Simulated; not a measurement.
# The In2Te2 bilayer (AB) between two gates, part 2 of 3

Aim: screening and gap of the neutral In2Te2 bilayer (AB) between oppositely charged gates.

Plane-wave DFT, PBE-D3(BJ), built-in PAW.

So far. Step 2 (Relaxation): The lattice constant a goes from 4.415 to 4.318 Å.

## Step 3: Gated layer, displacement field 0, start network

The slab is cut off from its images along the normal. Two sheets of opposite charge stand for the gates, so the stack stays neutral in a displacement field; barriers ahead of the sheets keep electrons from leaking to them. The uncharged case sets the zero.

The cell differs from the one that the last finished run ended in (c 58.799 → 58.206 Å).

Input file input.yaml:

```yaml
crystal:
  lattice:
    - [4.3179622814, 0.0, 0.0]
    - [-2.1589811407, 3.7394650282, 0.0]
    - [0.0, 0.0, 58.2057509535]
  atoms:
    - { symbol: Te, position: [0.3333333333, 0.6666666667, 0.3771105027] }
    - { symbol: In, position: [0.0, 0.0, 0.4012009235] }
    - { symbol: In, position: [0.0, 0.0, 0.4491090333] }
    - { symbol: Te, position: [0.3333333333, 0.6666666667, 0.4731325563] }
    - { symbol: Te, position: [0.6666666667, 0.3333333333, 0.526776634] }
    - { symbol: In, position: [0.3333333333, 0.6666666667, 0.550884914] }
    - { symbol: In, position: [0.3333333333, 0.6666666667, 0.5987981563] }
    - { symbol: Te, position: [0.6666666667, 0.3333333333, 0.6228894973] }
  periodic: [true, true, false]
  symmetry: { detect: true }
kpoints:
  mp_grid: { grid: [18, 18, 1] }
  band_path:
    path: [[0, 0, 0], [0.5, 0, 0], [0.33333333, 0.33333333, 0], [0, 0, 0]]
    npoints: 16
hamiltonian:
  xc: pbe
  dispersion: d3bj
scf:
  occupations: { method: fermi_dirac, width: 0.02585 }
  convergence: { dr2_threshold: 1.0e-10 }
output:
  forces: true
  eigenvalues: true
  dos: { projected: true, e_range: [-3, 3], de: 0.01 }
  write_potential: true
  write_density: true
  volumetric_format: npy
  elf: true
external_charges:
  - { charge: 0, barrier: 10, axis: 3, height: 39.756, sigma: 0.25 }
  - { charge: 0, barrier: 10, axis: 3, height: 18.45, sigma: 0.25 }
```

Run with:

```sh
$ dft run input.yaml --threads 4 --pin off --max-ram 16384MiB --backend cpu --events-out ev --progress --plain --runs-dir out
```

Numbers of over 12 decimals in the logs are rounded to 6 here.

The log of the run:

```text
[...]
Crystal: 8 atoms, lattice volume = 939.841 Å³
Basis set: ecut = 420 eV, 18381 PW (Γ), exchange–correlation on 60×60×800 points (8 copies of the dense FFT grid, shifted against one another)
Bands: 70, of which v1, the nominal top of the filled ones, is band 58 counted from 1 (57 counted from 0)
Symmetry: 6 space group operations
[...]
k-points: 37 of 324 (time reversal used)
[...]
SCF iter   1: F=—  HF=-50316.119538 eV  |F-HF|=—  |Δ(HF+E_count)|=         —  Δρ=1.08e-3  dr2=5.75e-2  ethr=1.77e-3  ⟨swp⟩=14.8  Hψ=17125  notcnv=0  defer=24
[...]
SCF iter  16: F=-50316.118759 eV  HF=-50316.118759 eV  |F-HF|=5.82e-10  |Δ(HF+E_count)|=  2.98e-10  Δρ=3.86e-8  dr2=4.00e-11  ethr=1.00e-12  ⟨swp⟩=22.6  Hψ=21731  notcnv=0
SCF 1 converged in 16 iterations: F = -50316.118759 eV  dr2 = 4.00e-11
[...]
NSCF: frozen V_eff on 49 k-points
[...]
SCF converged after 16 iterations
Free energy (F): -50316.118759 eV
[...]
Internal energy: -50316.118759 eV  (E = F + TS)
E sigma→0 (E₀):  -50316.118759 eV
Fermi energy:    -4.446002 eV
[...]
--- Forces (eV/Å), atoms and charges each counted from 1 ---
  atom   1  Te    -0.00000000     0.00000000     0.01339149
  atom   2  In     0.00000000    -0.00000000     0.00037574
  atom   3  In     0.00000000    -0.00000000     0.00148624
  atom   4  Te     0.00000000     0.00000000     0.00069379
  atom   5  Te     0.00000000     0.00000000    -0.00007474
  atom   6  In     0.00000000    -0.00000000    -0.00204011
  atom   7  In     0.00000000    -0.00000000    -0.00042500
  atom   8  Te     0.00000000     0.00000000    -0.01343693
  external charge   1     0.00000000     0.00000000     0.01640205
  external charge   2     0.00000000     0.00000000    -0.01637193
  max |Σ_I F_I| component, the external charges' with the atoms': 6.09e-7 eV/Å
--- Band table (eV; the first three rows and the last of 37) ---
  k-point 0: bands = [... 54 lower, -5.6128, -5.5335, -5.5335, -5.0354, -3.9786, -3.3206, -2.9337, -2.8903, ... 8 higher]
  k-point 1: bands = [... 54 lower, -5.6535, -5.5819, -5.5676, -4.9836, -3.7507, -3.2009, -2.7579, -2.7368, ... 8 higher]
  k-point 2: bands = [... 54 lower, -5.7660, -5.6641, -5.5719, -4.9694, -3.3501, -3.0201, -2.4996, -2.4359, ... 8 higher]
  k-point 36: bands = [... 54 lower, -6.7539, -6.6981, -6.5360, -6.3535, -3.3431, -3.0545, -2.9921, -2.8277, ... 8 higher]
```

Elapsed: 3.7 min, on 4 threads of Arm Neoverse V1, shared host; peak memory 3.4 GiB.

In the SCF lines HF is the Harris–Foulkes energy and dr2 the Hartree energy of the density residual, in eV; the loop may stop once dr2 is under the threshold and the program's other checks hold. Hψ counts applications of the Hamiltonian.

Numbers from this step:

* gap on the k-mesh: 0.9829 eV
* gap along the path: 0.9843 eV
* smallest direct gap along the path: 1.057 eV
* gap, the smaller of path and mesh: 0.9829 eV
* potential beyond the upper barrier and gate, less the barrier, from the Fermi level: 4.422 eV

The electron's electrostatic potential energy less the Fermi level oscillates, so the rows of the table below give means over windows of 2 Å about each position, cut where the curve ends. Its maxima inside the range that stand out by 2 % of the span (Å: eV): 24.7: -1.72, 28.7: 1.02, 33.5: -1.77. Its minima: 22.7: -3.44, 26.8: -3.49, 31.4: -3.52, 35.5: -3.49.

Running mean over a fixed 2.8 Å (it still follows the layers) of the planar mean; beyond a gate it holds the 10 eV model barrier. The electron's electrostatic potential energy less the Fermi level by z; means over each step:

z (Å), electron's electrostatic potential energy less the Fermi level (eV) and a bar from the least value:
```
        6       14.5 ##############################
        8       14.5 ##############################
       10       14.5 ##############################
       12       14.5 ##############################
       14       14.5 ##############################
       16       14.5 ##############################
       18       11.0 ########################
       20        4.0 ############
       22       -1.6 ##
       24       -2.4 #
       26       -2.8 
       28       -0.6 ####
       30       -0.3 #####
       32       -3.0 
       34       -2.3 #
       36       -2.1 ##
       38        3.4 ###########
       40       10.3 #######################
       42       14.4 ##############################
       44       14.4 ##############################
       46       14.4 ##############################
       48       14.4 ##############################
       50       14.4 ##############################
       52       14.4 ##############################
       54       14.4 ##############################
```

The density of states has structure finer than the step of the table below, so its rows give means over 0.2 eV, whole bins alone (the curve runs from -3 to 2.46 eV). Peaks (eV: height): -2.31: 17.6, -2.16: 14.2, -2.02: 20.0, -1.96: 16.2, -1.81: 13.7, -1.12: 21.4, 1.54: 12.1.

Table of density of states by energy, zero at the Fermi level of the run, which the smearing sets inside the gap; means over each step:

```csv
energy (eV),density of states (states/eV a cell)
-2.8,8.61
-2.6,7.71
-2.4,9.48
-2.2,9.74
-2.0,12.4
-1.8,8.96
-1.6,5.97
-1.4,4.88
-1.2,5.77
-1.0,1.04
-0.8,0.823
-0.6,1.51
-0.4,0
-0.2,0
0.0,0
0.2,0
0.4,0.00340
0.6,0.875
0.8,1.78
1.0,2.75
1.2,6.78
1.4,8.80
1.6,9.67
1.8,5.70
2.0,3.35
2.2,0.265
```

Projected DOS per atom over height of the atomic layer and energy from the Fermi level. Layers: Te In In Te Te In In Te from below.

Ten even steps from '_' (0.00 states/eV) to '@' (2.40 states/eV), each cell a mean:
```
________________
__....____....__
::----::..----..
==++++====++++==
--====----====--
....::....::::..
____..____......
________________
________________
________________
________________
________________
______..________
________________
--....----..__::
==....----....--
==....++==....==
##::--%%##----%%
@@::--##%%::::##
##::..++++..::@@
**::..++++..::**
++::..==++..::**
```
Columns: height of the atomic layer (Å) from 21.9 to 36.3 (not evenly spaced); rows upwards: energy from the Fermi level (eV) from -2.98 to 2.42.

Electronic bands along the path, in eV, zero at the Fermi level of the run, which the smearing sets inside the gap:

```csv
point,band 55,band 56,band 57,band 58,band 59,band 60,band 61,band 62
Γ,-1.17,-1.09,-1.09,-0.59,0.47,1.13,1.51,1.56
halfway,-1.75,-1.60,-1.21,-0.95,1.21,1.34,1.46,1.68
M,-2.19,-2.03,-1.99,-1.85,0.50,0.75,1.19,1.37
halfway,-2.34,-2.18,-1.97,-1.82,1.08,1.23,1.53,1.73
K,-2.31,-2.25,-2.09,-1.91,1.10,1.39,1.45,1.62
halfway,-2.15,-2.07,-1.21,-1.05,1.51,1.74,1.95,2.03
Γ,-1.17,-1.09,-1.09,-0.59,0.47,1.13,1.51,1.56
```

Electrostatic potential energy in the ca plane at fractional y = 0.667, with atoms of Te and In within 0.2 Å of it. With pseudopotentials it is smooth inside the atoms' cores, unlike the true potential.

Ten even steps from '0' (-22 eV) to '9' (10 eV), each cell a mean:
```
99999999999766666666655545556554455566666655
99999999999766666666655444556554445666666654
99999999999766666666655444556554455566666655
99999999999766666665555555566655555555666665
99999999999766666542113556666666542112466666
99999999999766666411420356666666520340156666
99999999999766666308992156666666404996046666
99999999999766666318992156666666405997046666
99999999999766666402640356666666520551156666
99999999999766666541002456666666542001456666
99999999999766666655445555566655555445666665
```
Columns run along c (16.0 Å, from fractional 0.25 to 0.53 of the cell; values clipped at the 3rd and 97th percentile), rows up along a (4.3 Å). Atoms in or near the plane, at fractional coordinates: Te at (0.38, 0.33), Te at (0.47, 0.33).

ELF in the ca plane at fractional y = 0.667, with atoms of Te and In within 0.2 Å of it. It is the smooth field of the valence electrons, not physical close to the nuclei.

Values, 6 rows by 16 columns, each cell a mean:
```
0.00 0.00 0.00 0.00 0.00 0.02 0.11 0.23 0.24 0.28 0.36 0.24 0.25 0.18 0.08 0.57
0.00 0.00 0.00 0.00 0.00 0.06 0.24 0.37 0.29 0.26 0.32 0.25 0.34 0.31 0.11 0.51
0.00 0.00 0.00 0.00 0.06 0.43 0.70 0.54 0.56 0.21 0.10 0.34 0.58 0.58 0.38 0.19
0.00 0.00 0.00 0.00 0.13 0.64 0.65 0.11 0.47 0.23 0.03 0.41 0.30 0.23 0.60 0.06
0.00 0.00 0.00 0.00 0.12 0.61 0.68 0.21 0.51 0.23 0.04 0.40 0.37 0.32 0.57 0.07
0.00 0.00 0.00 0.00 0.04 0.32 0.64 0.59 0.52 0.22 0.16 0.30 0.58 0.60 0.28 0.27
```
Columns run along c (16.0 Å, from fractional 0.25 to 0.53 of the cell), rows up along a (4.3 Å). Atoms in or near the plane, at fractional coordinates: Te at (0.38, 0.33), Te at (0.47, 0.33).

Valence density in the ca plane at fractional y = 0.667, with atoms of Te and In within 0.2 Å of it. It is the smooth field of the valence electrons, not physical close to the nuclei.

Values in units of 1e0 e/Å³, 6 rows by 16 columns, each cell a mean:
```
0.0 0.0 0.0 0.0 0.0 0.0 0.0 0.1 0.2 0.1 0.1 0.1 0.1 0.1 0.0 0.1
0.0 0.0 0.0 0.0 0.0 0.0 0.0 0.1 0.2 0.1 0.1 0.1 0.2 0.1 0.0 0.1
0.0 0.0 0.0 0.0 0.0 0.0 0.2 0.7 0.3 0.1 0.0 0.1 0.5 0.6 0.1 0.1
0.0 0.0 0.0 0.0 0.0 0.0 0.8 9.0 1.0 0.1 0.0 0.1 3.8 6.8 0.3 0.0
0.0 0.0 0.0 0.0 0.0 0.0 0.6 6.0 0.7 0.1 0.0 0.1 2.6 4.5 0.2 0.0
0.0 0.0 0.0 0.0 0.0 0.0 0.1 0.4 0.2 0.1 0.0 0.1 0.3 0.3 0.1 0.1
```
Columns run along c (16.0 Å, from fractional 0.25 to 0.53 of the cell), rows up along a (4.3 Å). Atoms in or near the plane, at fractional coordinates: Te at (0.38, 0.33), Te at (0.47, 0.33).

The gap, the smaller of path and mesh, is 0.983 eV.

## Step 4: Gated layer, displacement field 0.905 V/nm

input.yaml: that of step 3 with these lines changed.

```diff
@@ -30,3 +30,2 @@
   eigenvalues: true
-  dos: { projected: true, e_range: [-3, 3], de: 0.01 }
   write_potential: true
@@ -34,5 +33,6 @@
   volumetric_format: npy
-  elf: true
 external_charges:
   - { charge: 0, barrier: 10, axis: 3, height: 39.756, sigma: 0.25 }
+  - { charge: -0.008073, axis: 3, height: 41.256, sigma: 0.5 }
   - { charge: 0, barrier: 10, axis: 3, height: 18.45, sigma: 0.25 }
+  - { charge: 0.008073, axis: 3, height: 16.95, sigma: 0.5 }
```

The log of the run:

```text
[...]
Crystal: 8 atoms, lattice volume = 939.841 Å³
Basis set: ecut = 420 eV, 18381 PW (Γ), exchange–correlation on 60×60×800 points (8 copies of the dense FFT grid, shifted against one another)
Bands: 70, of which v1, the nominal top of the filled ones, is band 58 counted from 1 (57 counted from 0)
Symmetry: 6 space group operations
[...]
k-points: 37 of 324 (time reversal used)
[...]
SCF iter  18: F=-50316.116213 eV  HF=-50316.116213 eV  |F-HF|=1.67e-10  |Δ(HF+E_count)|=  1.53e-10  Δρ=4.84e-8  dr2=2.59e-11  ethr=1.00e-12  ⟨swp⟩=24.4  Hψ=22272  notcnv=0
SCF 1 converged in 18 iterations: F = -50316.116213 eV  dr2 = 2.59e-11
[...]
SCF converged after 18 iterations
Free energy (F): -50316.116213 eV
[...]
Internal energy: -50316.116213 eV  (E = F + TS)
E sigma→0 (E₀):  -50316.116213 eV
Fermi energy:    -4.445529 eV
[...]
--- Forces (eV/Å), atoms and charges each counted from 1 ---
  atom   1  Te     0.00000000     0.00000000     0.00157163
  atom   2  In    -0.00000000    -0.00000000     0.01240887
  atom   3  In     0.00000000    -0.00000000     0.01254869
  atom   4  Te     0.00000000     0.00000000    -0.00938133
  atom   5  Te     0.00000000     0.00000000    -0.01152970
  atom   6  In     0.00000000    -0.00000000     0.00886264
  atom   7  In     0.00000000    -0.00000000     0.01184979
  atom   8  Te    -0.00000000     0.00000000    -0.02454421
  external charge   1     0.00000000     0.00000000     0.01552093
  external charge   2     0.00000000     0.00000000    -0.00036556
  external charge   3     0.00000000     0.00000000    -0.01730626
  external charge   4     0.00000000     0.00000000     0.00036474
  max |Σ_I F_I| component, the external charges' with the atoms': 2.23e-7 eV/Å
--- Band table (eV; the first three rows and the last of 37) ---
  k-point 0: bands = [... 54 lower, -5.6097, -5.5361, -5.5361, -5.0343, -3.9821, -3.3154, -2.9492, -2.8802, ... 8 higher]
  k-point 1: bands = [... 54 lower, -5.6508, -5.5825, -5.5700, -4.9831, -3.7539, -3.1970, -2.7725, -2.7266, ... 8 higher]
  k-point 2: bands = [... 54 lower, -5.7640, -5.6661, -5.5716, -4.9700, -3.3524, -3.0193, -2.4918, -2.4450, ... 8 higher]
  k-point 36: bands = [... 54 lower, -6.7808, -6.7356, -6.4986, -6.3572, -3.3383, -3.0917, -2.9566, -2.8324, ... 8 higher]
```

Elapsed: 3.8 min, on 4 threads; peak memory 2.7 GiB.

This step gave:

```yaml
gap_on_the_k_mesh: 0.9796 eV
gap_along_the_path: 0.9810 eV
smallest_direct_gap_along_the_path: 1.052 eV
gap_the_smaller_of_path_and_mesh: 0.9796 eV
potential_beyond_the_upper_barrier_and_gate_less_the_barrier_from_the_fermi_level: 4.810 eV
```

Electronic bands along the path, in eV, zero at the Fermi level of the run, which the smearing sets inside the gap:

```csv
point,band 55,band 56,band 57,band 58,band 59,band 60,band 61,band 62
Γ,-1.16,-1.09,-1.09,-0.59,0.46,1.13,1.50,1.57
halfway,-1.75,-1.61,-1.21,-0.95,1.21,1.34,1.46,1.68
M,-2.19,-2.03,-1.96,-1.87,0.50,0.75,1.17,1.39
halfway,-2.32,-2.20,-1.97,-1.83,1.09,1.21,1.56,1.71
K,-2.34,-2.29,-2.05,-1.91,1.11,1.35,1.49,1.61
halfway,-2.16,-2.07,-1.20,-1.06,1.51,1.74,1.94,2.03
Γ,-1.16,-1.09,-1.09,-0.59,0.46,1.13,1.50,1.57
```

The gap, the smaller of path and mesh, is 0.980 eV.

## Step 5: Gated layer, displacement field 1.81 V/nm

input.yaml: that of step 4 with these lines changed.

```diff
@@ -35,4 +35,4 @@
   - { charge: 0, barrier: 10, axis: 3, height: 39.756, sigma: 0.25 }
-  - { charge: -0.008073, axis: 3, height: 41.256, sigma: 0.5 }
+  - { charge: -0.016147, axis: 3, height: 41.256, sigma: 0.5 }
   - { charge: 0, barrier: 10, axis: 3, height: 18.45, sigma: 0.25 }
-  - { charge: 0.008073, axis: 3, height: 16.95, sigma: 0.5 }
+  - { charge: 0.016147, axis: 3, height: 16.95, sigma: 0.5 }
```

The log of the run:

```text
[...]
Crystal: 8 atoms, lattice volume = 939.841 Å³
Basis set: ecut = 420 eV, 18381 PW (Γ), exchange–correlation on 60×60×800 points (8 copies of the dense FFT grid, shifted against one another)
Bands: 70, of which v1, the nominal top of the filled ones, is band 58 counted from 1 (57 counted from 0)
Symmetry: 6 space group operations
[...]
k-points: 37 of 324 (time reversal used)
[...]
--- Band table (eV; the first three rows and the last of 37) ---
  k-point 0: bands = [... 54 lower, -5.5966, -5.5139, -5.5139, -5.0322, -3.9892, -3.3119, -2.9753, -2.8575, ... 8 higher]
  k-point 1: bands = [... 54 lower, -5.6358, -5.5833, -5.5501, -4.9811, -3.7622, -3.1919, -2.8070, -2.6962, ... 8 higher]
  k-point 2: bands = [... 54 lower, -5.7463, -5.6502, -5.5745, -4.9681, -3.3637, -3.0127, -2.5214, -2.4179, ... 8 higher]
  k-point 36: bands = [... 54 lower, -6.8107, -6.7742, -6.4609, -6.3564, -3.3402, -3.1303, -2.9226, -2.8332, ... 8 higher]
[key lines of the parts left out:]
SCF converged after 19 iterations
Free energy (F): -50316.107796 eV
Fermi energy:    -4.447199 eV
```

The job ended after 4 min (4 threads; peak memory 2.7 GiB).

Electronic bands along the path, in eV, zero at the Fermi level of the run, which the smearing sets inside the gap:

```csv
point,band 55,band 56,band 57,band 58,band 59,band 60,band 61,band 62
Γ,-1.15,-1.07,-1.07,-0.58,0.46,1.14,1.47,1.59
halfway,-1.73,-1.59,-1.21,-0.95,1.21,1.32,1.46,1.69
M,-2.18,-2.02,-1.93,-1.89,0.50,0.76,1.14,1.42
halfway,-2.30,-2.22,-1.96,-1.82,1.09,1.19,1.59,1.69
K,-2.36,-2.33,-2.01,-1.91,1.11,1.32,1.52,1.61
halfway,-2.14,-2.07,-1.21,-1.05,1.50,1.75,1.91,2.06
Γ,-1.15,-1.07,-1.07,-0.58,0.46,1.14,1.47,1.59
```

The gap, the smaller of path and mesh, is 0.970 eV.

## Step 6: Gated layer, displacement field 2.71 V/nm

input.yaml: that of step 5 with these lines changed.

```diff
@@ -35,4 +35,4 @@
   - { charge: 0, barrier: 10, axis: 3, height: 39.756, sigma: 0.25 }
-  - { charge: -0.016147, axis: 3, height: 41.256, sigma: 0.5 }
+  - { charge: -0.02422, axis: 3, height: 41.256, sigma: 0.5 }
   - { charge: 0, barrier: 10, axis: 3, height: 18.45, sigma: 0.25 }
-  - { charge: 0.016147, axis: 3, height: 16.95, sigma: 0.5 }
+  - { charge: 0.02422, axis: 3, height: 16.95, sigma: 0.5 }
```

The log of the run:

```text
[...]
Crystal: 8 atoms, lattice volume = 939.841 Å³
Basis set: ecut = 420 eV, 18381 PW (Γ), exchange–correlation on 60×60×800 points (8 copies of the dense FFT grid, shifted against one another)
Bands: 70, of which v1, the nominal top of the filled ones, is band 58 counted from 1 (57 counted from 0)
Symmetry: 6 space group operations
[...]
k-points: 37 of 324 (time reversal used)
[...]
--- Band table (eV; the first three rows and the last of 37) ---
  k-point 0: bands = [... 54 lower, -5.5867, -5.4776, -5.4776, -5.0294, -3.9995, -3.3106, -3.0017, -2.8320, ... 8 higher]
  k-point 1: bands = [... 54 lower, -5.6245, -5.5836, -5.5158, -4.9774, -3.7751, -3.1862, -2.8409, -2.6658, ... 8 higher]
  k-point 2: bands = [... 54 lower, -5.7321, -5.6203, -5.5804, -4.9638, -3.3829, -3.0015, -2.5572, -2.3859, ... 8 higher]
  k-point 36: bands = [... 54 lower, -6.8429, -6.8136, -6.4228, -6.3517, -3.3487, -3.1702, -2.8903, -2.8301, ... 8 higher]
[key lines of the parts left out:]
SCF converged after 18 iterations
Free energy (F): -50316.093514 eV
Fermi energy:    -4.450631 eV
```

The job ended after 4 min (4 threads; peak memory 2.7 GiB).

Electronic bands along the path, in eV, zero at the Fermi level of the run, which the smearing sets inside the gap:

```csv
point,band 55,band 56,band 57,band 58,band 59,band 60,band 61,band 62
Γ,-1.14,-1.03,-1.03,-0.58,0.45,1.14,1.45,1.62
halfway,-1.71,-1.57,-1.22,-0.94,1.20,1.30,1.49,1.71
M,-2.16,-1.99,-1.92,-1.88,0.49,0.77,1.11,1.44
halfway,-2.29,-2.23,-1.95,-1.80,1.08,1.19,1.60,1.69
K,-2.39,-2.36,-1.97,-1.90,1.10,1.28,1.56,1.62
halfway,-2.11,-2.06,-1.23,-1.03,1.49,1.77,1.87,2.09
Γ,-1.14,-1.03,-1.03,-0.58,0.45,1.14,1.45,1.62
```

The gap, the smaller of path and mesh, is 0.956 eV.

[end of part 2 of 3]

[Logs are printed without paths, hosts, clocks, repeated set-up lines and the standing remarks that a program may print on its own settings, such as how far it seeks lower states.]

[Hosts, paths, dates, database ids (printed as entryN), source tags and the programs' standing remarks are cut or masked in the printed files.]

[Maps of the electrostatic potential energy from the program leave out the sawtooth potential of an applied field or a dipole correction, so their vacuum need not be flat; planar profiles and work functions include it.]
